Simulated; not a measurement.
# What other settings do to the phonons of PtS2 monolayer (2H), part 2 of 2

Wanted: the effect of changed and faulty phonon settings on PtS2 monolayer (2H).

DFT PBE, scalar-relativistic, plane waves, PAW; PAW set soft_1.

So far, highest frequency on the path or at a solved wavevector (cm⁻¹): step 3 (response at finite wavevector) 307.

**5. Test: first element's mass doubled**

The change under test: first element's mass doubled. Force constants stay, and frequencies scale with the masses. Against the base run the input also has a 2×2×1 q mesh.

The input, input.yaml:

```yaml
crystal:
  lattice:
    - [3.4867210453, 0.0, 0.0]
    - [-1.7433605227, 3.0195890011, 0.0]
    - [0.0, 0.0, 30.0]
  atoms:
    - { symbol: Pt, position: [0.3333333333, 0.6666666667, 0.3333333333] }
    - { symbol: S, position: [0.6666666667, 0.3333333333, 0.3795907371] }
    - { symbol: S, position: [0.6666666667, 0.3333333333, 0.2870759295] }
  periodic: [true, true, false]
kpoints:
  mp_grid: { grid: [18, 18, 1] }
hamiltonian:
  xc: pbe
  pseudopotentials: { kind: paw, paw: { folder: soft_1 } }
scf:
  occupations: { method: methfessel_paxton, width: 0.2 }
output:
  eigenvalues: true
phonons:
  method: dfpt
  qmesh: [2, 2, 1]
  temperatures: { t_max: 1000, t_step: 50 }
  qpath:
    path:
      - [0.0, 0.0, 0.0]
      - [0.5, 0.0, 0.0]
      - [0.33333333, 0.33333333, 0.0]
      - [0.0, 0.0, 0.0]
    npoints: 10
  masses: [{ species: Pt, mass: 390.168 }]
```

On the command line:

```console
$ dft run input.yaml --threads 4 --pin off --max-ram 16384MiB --backend cpu --events-out ev --progress --plain --runs-dir out
```

Numbers of over 12 decimals in the logs are rounded to 6 here.

The log of the run:

```text
[...]
Crystal: 3 atoms, lattice volume = 315.854 Å³
Basis set: ecut = 420 eV, 6167 PW (Γ), exchange–correlation on 48×48×432 points (8 copies of the dense FFT grid, shifted against one another)
Bands: 19, of which v1, the nominal top of the filled ones, is band 15 counted from 1 (14 counted from 0)
Symmetry: 12 space group operations
k-points: 37 of 324 (time reversal used)
[...]
SCF iter   1: F=—  HF=-14329.162035 eV  |F-HF|=—  |Δ(HF+E_count)|=         —  Δρ=3.81e-2  dr2=6.15e0  ethr=3.10e-3  ⟨swp⟩=15.0  Hψ=6662  notcnv=0
[...]
SCF iter  11: F=-14328.148204 eV  HF=-14328.148204 eV  |F-HF|=4.00e-11  |Δ(HF+E_count)|=   1.18e-9  S|Δr|=    0.00e0  Δρ=3.41e-8  dr2=7.09e-12  ethr=1.00e-12  ⟨swp⟩=16.1  Hψ=7407  notcnv=0
SCF 1 converged in 11 iterations: F = -14328.148204 eV  dr2 = 7.09e-12
[...]
SCF converged after 11 iterations
[...]
Free energy (F): -14328.148204 eV
[...]
Internal energy: -14328.146066 eV  (E = F + TS)
E sigma→0 (E₀):  -14328.147670 eV
Entropy (-TS):   -0.002137 eV (-0.712 meV/atom)
Fermi energy:    -5.190057 eV
[...]
--- Band table (eV; the first three rows and the last of 37) ---
  k-point 0: bands = [... 11 lower, -7.5409, -6.7713, -4.8873, -4.8873, -4.4973, -4.4973, -2.1717, -0.4507]
  k-point 1: bands = [... 11 lower, -7.5842, -6.7356, -4.9807, -4.8463, -4.6239, -4.5640, -1.9853, -0.4031]
  k-point 2: bands = [... 11 lower, -7.7150, -6.6643, -5.1892, -4.9158, -4.7520, -4.7321, -1.5279, -0.2638]
  k-point 36: bands = [... 11 lower, -8.6625, -8.5077, -8.2461, -5.7929, -4.4447, -4.0417, -0.1569, 0.1839]
[...]
ASR residual: 1.185e-4 → 0.000e0 eV/Å²; symmetrization residual: 2.364e-6 eV/Å²
  ASR residual per site (eV/Å²): 1.18e-4 2.09e-5 2.09e-5
  Γ frequencies (cm⁻¹): -60.87 -60.87 0.00 0.00 0.00 77.11 127.09 127.09 306.67
--- Phonons (arbitrary-q DFPT): 2 irreducible q on the 2×2×1 mesh ---
[...]
interpolated dispersion: 31 rows × 9 modes
[...]
```

Wall time 6.2 min (4 threads of Arm Neoverse N1, shared host); peak memory 1.7 GiB.

Numbers from this step:

* lowest frequency on the path: -60.87 cm⁻¹
* lowest optical zone-centre mode: -60.87 cm⁻¹
* lowest mode on the q mesh (acoustic modes at Γ apart): -60.87 cm⁻¹

Frequencies (cm⁻¹) solved at each irreducible wavevector; negative means imaginary. Frequencies by wavevector, by row:

| q in reciprocal lattice units | star | mode 1 | mode 2 | mode 3 | mode 4 | mode 5 | mode 6 | mode 7 | mode 8 | mode 9 |
| --- | --- | --- | --- | --- | --- | --- | --- | --- | --- | --- |
| 0 0 0 | 1 | -60.9 | -60.9 | 0 | 0 | 0 | 77.1 | 127.1 | 127.1 | 306.7 |
| 0 -0.5 0 | 3 | 33.6 | 51.6 | 56.8 | 103.2 | 150.9 | 175.8 | 195.8 | 220.1 | 263.5 |

With first element's mass doubled the modes at Γ move by up to 5.3 cm⁻¹.

**6. Test: shifted k mesh**

The change under test: shifted k mesh. A shifted mesh samples other points and can lower the symmetry. Against the base run the input also has a 2×2×1 q mesh.

Changes to input.yaml since step 5:

```diff
@@ -11,3 +11,3 @@
 kpoints:
-  mp_grid: { grid: [18, 18, 1] }
+  mp_grid: { grid: [18, 18, 1], shift: [0.5, 0.5, 0.5] }
 hamiltonian:
@@ -30,2 +30 @@
     npoints: 10
-  masses: [{ species: Pt, mass: 390.168 }]
```

The log of the run:

```text
Warning: crystal.symmetry: narrowed to the stabiliser of the k-point mesh — unitary ops 12 → 4; excluded 8 operations that carry a point of the 18×18×1 mesh (shift [0.5, 0.5, 0.5]) off the mesh (the run samples exactly the mesh kpoints.mp_grid names, as under crystal.symmetry.detect: false, and its converged state has the mesh's symmetry, not the crystal's; ε∞, the Born charges and the force constants of a linear response (`dielectric:` by the response, `phonons.method: dfpt`) are averaged over those of the crystal's operations that the state keeps within a tolerance, where `mesh_tensors`, `unaveraged_element` or `gamma_mean_max_change_ev_ang2` stands beside them; [rest of the remark cut]
[...]
Crystal: 3 atoms, lattice volume = 315.854 Å³
Basis set: ecut = 420 eV, 6167 PW (Γ), exchange–correlation on 48×48×432 points (8 copies of the dense FFT grid, shifted against one another)
Bands: 19, of which v1, the nominal top of the filled ones, is band 15 counted from 1 (14 counted from 0)
Symmetry: 4 space group operations
k-points: 90 of 324 (time reversal used)
[...]
SCF iter   1: F=—  HF=-14329.162266 eV  |F-HF|=—  |Δ(HF+E_count)|=         —  Δρ=3.81e-2  dr2=6.15e0  ethr=3.10e-3  ⟨swp⟩=15.3  Hψ=16492  notcnv=0
[...]
SCF iter  12: F=-14328.148316 eV  HF=-14328.148316 eV  |F-HF|=2.55e-11  |Δ(HF+E_count)|=   1.02e-9  S|Δr|=    0.00e0  Δρ=1.28e-8  dr2=6.15e-13  ethr=1.00e-12  ⟨swp⟩=16.9  Hψ=15202  notcnv=0
SCF 1 converged in 12 iterations: F = -14328.148316 eV  dr2 = 6.15e-13
[...]
SCF converged after 12 iterations
[...]
Free energy (F): -14328.148316 eV
[...]
Internal energy: -14328.146685 eV  (E = F + TS)
E sigma→0 (E₀):  -14328.147908 eV
Entropy (-TS):   -0.001631 eV (-0.544 meV/atom)
Fermi energy:    -5.189489 eV
Step filling:    the computed levels leave a gap of 0.0171 eV = 0.1 smearing widths at the electron count; against every level under it full and every level over it empty, smearing changes F+E_penalty+E_count by +0.571 meV and its σ→0 estimate by +0.979 meV
[...]
--- Band table (eV; the first three rows and the last of 90) ---
  k-point 0: bands = [... 11 lower, -7.5747, -6.7454, -4.9608, -4.8577, -4.5958, -4.5499, -2.0314, -0.4154]
  k-point 1: bands = [... 11 lower, -7.6836, -6.6774, -5.1519, -4.8505, -4.7588, -4.7127, -1.6315, -0.2985]
  k-point 2: bands = [... 11 lower, -7.8779, -6.6530, -5.3265, -5.1769, -4.9753, -4.6024, -1.0889, -0.1021]
  k-point 89: bands = [... 11 lower, -8.2101, -7.8036, -7.1535, -6.7540, -4.1368, -3.8296, -1.5309, 1.2262]
[...]
ASR residual: 2.463e-5 → 0.000e0 eV/Å²; symmetrization residual: 2.471e-6 eV/Å²
  The mean over the crystal's operations that its state keeps, some of which do not keep the k mesh, moved the zone centre's force constants by up to 1.765e-2 eV/Å²
  ASR residual per site (eV/Å²): 2.46e-5 6.63e-6 6.63e-6
  Γ frequencies (cm⁻¹): -68.89 -68.89 0.00 0.00 0.00 86.26 127.46 127.46 306.94
--- Phonons (arbitrary-q DFPT): 3 irreducible q on the 2×2×1 mesh ---
[...]
interpolated dispersion: 31 rows × 9 modes
[...]
```

Elapsed: 13 min, on 4 threads; peak memory 2.5 GiB; 51 min of CPU time.

Numbers from this step:

* sum-rule residual before enforcement: 2.46e-5 eV/Å²
* lowest frequency on the path: -68.89 cm⁻¹
* highest frequency on the path or at a solved wavevector: 306.9 cm⁻¹
* highest optical mode at the zone centre (no LO-TO term): 306.9 cm⁻¹
* lowest optical zone-centre mode: -68.89 cm⁻¹
* lowest mode on the q mesh (acoustic modes at Γ apart): -68.89 cm⁻¹

Frequencies (cm⁻¹) solved at each irreducible wavevector; negative means imaginary. Frequencies by wavevector, by row:

| q in reciprocal lattice units | star | mode 1 | mode 2 | mode 3 | mode 4 | mode 5 | mode 6 | mode 7 | mode 8 | mode 9 |
| --- | --- | --- | --- | --- | --- | --- | --- | --- | --- | --- |
| 0 0 0 | 1 | -68.9 | -68.9 | 0 | 0 | 0 | 86.3 | 127.5 | 127.5 | 306.9 |
| 0 -0.5 0 | 2 | 46.9 | 71.2 | 77.5 | 104 | 157.1 | 176.7 | 195.9 | 221.7 | 266.3 |
| -0.5 -0.5 0 | 1 | 46.9 | 71.2 | 77.5 | 104 | 157.1 | 176.7 | 195.9 | 221.7 | 266.3 |

Patterns of degenerate modes are one choice out of their space. The modes at Γ (shares of kinetic energy by element, %) (negative means imaginary):

| mode | frequency (cm⁻¹) | symmetry | Pt % | S % |
| --- | --- | --- | --- | --- |
| 1 | -68.9 | E' | 25 | 75 |
| 2 | -68.9 | E' | 25 | 75 |
| 3 | 0.0 | acoustic | 75 | 25 |
| 4 | 0.0 | acoustic | 75 | 25 |
| 5 | 0.0 | acoustic | 75 | 25 |
| 6 | 86.3 | A2'' | 25 | 75 |
| 7 | 127.5 | E'' | 0 | 100 |
| 8 | 127.5 | E'' | 0 | 100 |
| 9 | 306.9 | A1' | 0 | 100 |

With shifted k mesh the modes at Γ move by up to 3.9 cm⁻¹.

**7. Outcome**

```
highest optical mode at the zone centre (no LO-TO term), base                         : 307 cm⁻¹
lowest optical zone-centre mode, base                                                 : -65.0 cm⁻¹
highest optical mode at the zone centre (no LO-TO term), first element's mass doubled : 307 cm⁻¹
lowest optical zone-centre mode, first element's mass doubled                         : -60.9 cm⁻¹
highest optical mode at the zone centre (no LO-TO term), shifted k mesh               : 307 cm⁻¹
lowest optical zone-centre mode, shifted k mesh                                       : -68.9 cm⁻¹
```

**Reading.** Of the tests that ran, the largest move (237.3 cm⁻¹) comes with a smaller cell. With a smaller cell the modes at Γ move by up to 237.3 cm⁻¹, and the result is not to be trusted. With first element's mass doubled the modes at Γ move by up to 5.3 cm⁻¹. With shifted k mesh the modes at Γ move by up to 3.9 cm⁻¹. The base run itself has imaginary modes: it ran to its end, but the structure is not a minimum. With no gap, or one that is small against the smearing, the frequencies hang on the k mesh and the smearing, most of all near Kohn anomalies. In a sheet or slab the interpolated bending branch near Γ is rough, since the rotational sum rule isn't imposed. A semilocal functional can close a gap that the real compound would have, so the metallic treatment may be an artefact of the level. Spin-orbit coupling is left out, which can matter for the heavy elements here. A phonon run warned that its eigensolver left some bands unconverged in a pass. The starting cell was built on a prototype and not taken from a measurement. These are harmonic frequencies at zero temperature: anharmonic shifts, linewidths and thermal expansion are left out.

[Logs are printed without paths, hosts, clocks, repeated set-up lines and the standing remarks that a program may print on its own settings, such as how far it seeks lower states.]

[Hosts, paths, dates, database ids (printed as entryN), source tags and the programs' standing remarks are cut or masked in the printed files.]
